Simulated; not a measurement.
# Calculated records

```json
{"subject": "The V2NS2 MXene monolayer under a gate", "lattice_ang": [[3.0384, 0.0, -0.0], [-1.5192, 2.6314, -0.0], [0.0, 0.0, 41.0345]], "atoms": [["S", 0.3333, 0.6667, 0.4362], ["V", 0.6667, 0.3333, 0.4746], ["N", 0.0, 0.0, 0.5], ["V", 0.3333, 0.6667, 0.5254], ["S", 0.6667, 0.3333, 0.5638]], "method": "plane-wave DFT, PBE-D3(BJ), built-in PAW (and 1 further level or step)", "program": "unnamed code", "settings_of_one_run": "cutoff 420 eV, 42×42×1 k-mesh, Fermi-Dirac occupations, smearing width 0.05 eV, 1 layers, stack V2NS2 MXene monolayer, gates one, above, added electrons 0, PAW set soft 2, distance from the layer to a gate 6 Å", "cost": "10 runs, 13 min in all on 4 threads of Arm Neoverse V1, shared host (the runs of this entry)", "notes": "The program’s warnings: xc potential rough in thin density. The first relaxation ran with spin and lost its moment, and the later runs have none; other magnetic states were not tried. The MXene’s terminations sit over the metal atoms of its far layer; the site over carbon or nitrogen, which some compounds prefer, was not run.", "results": {"gap_with_uncharged_gates": "none", "gate_voltage_at_15x1e13_holes_per_cm2": "-13.82 V", "gate_voltage_at_15x1e13_electrons_per_cm2": "+12.67 V", "total_capacitance_near_11p5x1e13_holes_per_cm2": "1.72 µF/cm²"}}
```

[Logs are printed without paths, hosts, clocks, repeated set-up lines and the standing remarks that a program may print on its own settings, such as how far it seeks lower states.]

[Hosts, paths, dates, database ids (printed as entryN), source tags and the programs' standing remarks are cut or masked in the printed files.]

[Maps of the electrostatic potential energy from the program leave out the sawtooth potential of an applied field or a dipole correction, so their vacuum need not be flat; planar profiles and work functions include it.]
